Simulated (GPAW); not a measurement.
Planning a run of GPAW 26.7.0 on PtSeS (1T multilayer). The input:

```python
import json
import numpy as np
from gpaw.mpi import world
from ase import Atoms
from gpaw import GPAW, PW, FermiDirac

atoms = Atoms(['Pt', 'S', 'Se', 'Pt', 'S', 'Se'],
    cell=[[3.6169771528, 0.0000000000, 0.0000000000],
      [-1.8084885764, 3.1323940993, 0.0000000000],
      [0.0000000000, 0.0000000000, 19.2000000000]],
    scaled_positions=[[0.0000000000, 0.0000000000, 0.3797700352],
      [0.3333333333, 0.6666666667, 0.4404679523],
      [0.6666666667, 0.3333333333, 0.3109847323],
      [0.0000000000, 0.0000000000, 0.6247930095],
      [0.3333333333, 0.6666666667, 0.6862348698],
      [0.6666666667, 0.3333333333, 0.5576960259]],
    pbc=(True, True, False))
calc = GPAW(mode=PW(450),
    xc='LDA',
    kpts={'size': (12, 12, 1), 'gamma': True},
    occupations=FermiDirac(0.001),
    nbands=-9,
    convergence={'density': 1e-6, 'bands': -3},
    maxiter=100,
    txt='gs.txt')
atoms.calc = calc
res = {'energy': atoms.get_potential_energy(), 'forces': atoms.get_forces(), 'stress': atoms.get_stress()}
kpts = calc.get_ibz_k_points()
res['kpts'] = kpts
res['eigenvalues'] = [calc.get_eigenvalues(kpt=k) for k in range(len(kpts))]
res['n_electrons'] = calc.get_number_of_electrons()
calc.write('gs.gpw')

if world.rank == 0:
    with open('result.json', 'w') as f:
        json.dump(res, f, default=lambda x: x.tolist())
```

```sh
mpirun -n 8 gpaw python run.py
```

**Question.** How long will it take on 8 MPI ranks of Arm Neoverse V1, shared host, and how much memory?

It took 32 s; on shared hardware allow 16 s to 65 s. Peak host memory was 1.4 GiB.

[Paths, hosts, dates, memory and timing lines, banners, echoed tables and standing remarks are left out of the program output.]

[Logs are printed without paths, hosts, clocks, repeated set-up lines and the standing remarks that a program may print on its own settings, such as how far it seeks lower states.]

[Runs of the session that timed out or met a known fault of the program may be left out.]

[Hosts, paths, dates, database ids (printed as entryN), source tags and the programs' standing remarks are cut or masked in the printed files.]
